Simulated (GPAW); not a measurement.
Entries from a set of simulations; values are calculated unless marked as measured.

```cif
data_hf2ccl2
_symmetry_space_group_name_H-M 'P 1'
_symmetry_Int_Tables_number 1
_cell_length_a 3.4089
_cell_length_b 3.4089
_cell_length_c 19.9195
_cell_angle_alpha 90.000
_cell_angle_beta 90.000
_cell_angle_gamma 120.000
_cell_volume 200.46
loop_
_atom_site_label
_atom_site_type_symbol
_atom_site_fract_x
_atom_site_fract_y
_atom_site_fract_z
_atom_site_occupancy
Cl1 Cl 0.33333 0.66667 0.35141 1
Hf2 Hf 0.66667 0.33333 0.44128 1
C3 C 0.00000 0.00000 0.50000 1
Hf4 Hf 0.33333 0.66667 0.55872 1
Cl5 Cl 0.66667 0.33333 0.64859 1
_calc_subject 'Work function of Hf2CCl2 MXene monolayer at several levels'
_calc_method 'GPAW, PAW setups; slab in vacuum (and 2 further levels or steps)'
_calc_program 'GPAW 26.7.0'
_calc_settings_of_one_run 'mode pw, cutoff 500 eV, PBE, k mesh (12, 12), fermi-dirac smearing, smearing width 0.05 eV, nbands 160, dipole on, probe 4.8 Å, vac 7 Å'
_calc_cost '9 runs, 33 min in all on 1 thread of Arm Neoverse V1, shared host (the runs of this entry)'
_calc_notes 'The layer’s cell and atoms come from the relaxation; spin-orbit coupling and temperature are left out.'
_calc_work_function_upper_and_lower_face '3.901 and 3.907 eV'
_calc_dipole_along_the_normal '2.1e-4 e Å, near the numerical noise'
```

[Logs are printed without paths, hosts, clocks, repeated set-up lines and the standing remarks that a program may print on its own settings, such as how far it seeks lower states.]

[Hosts, paths, dates, database ids (printed as entryN), source tags and the programs' standing remarks are cut or masked in the printed files.]
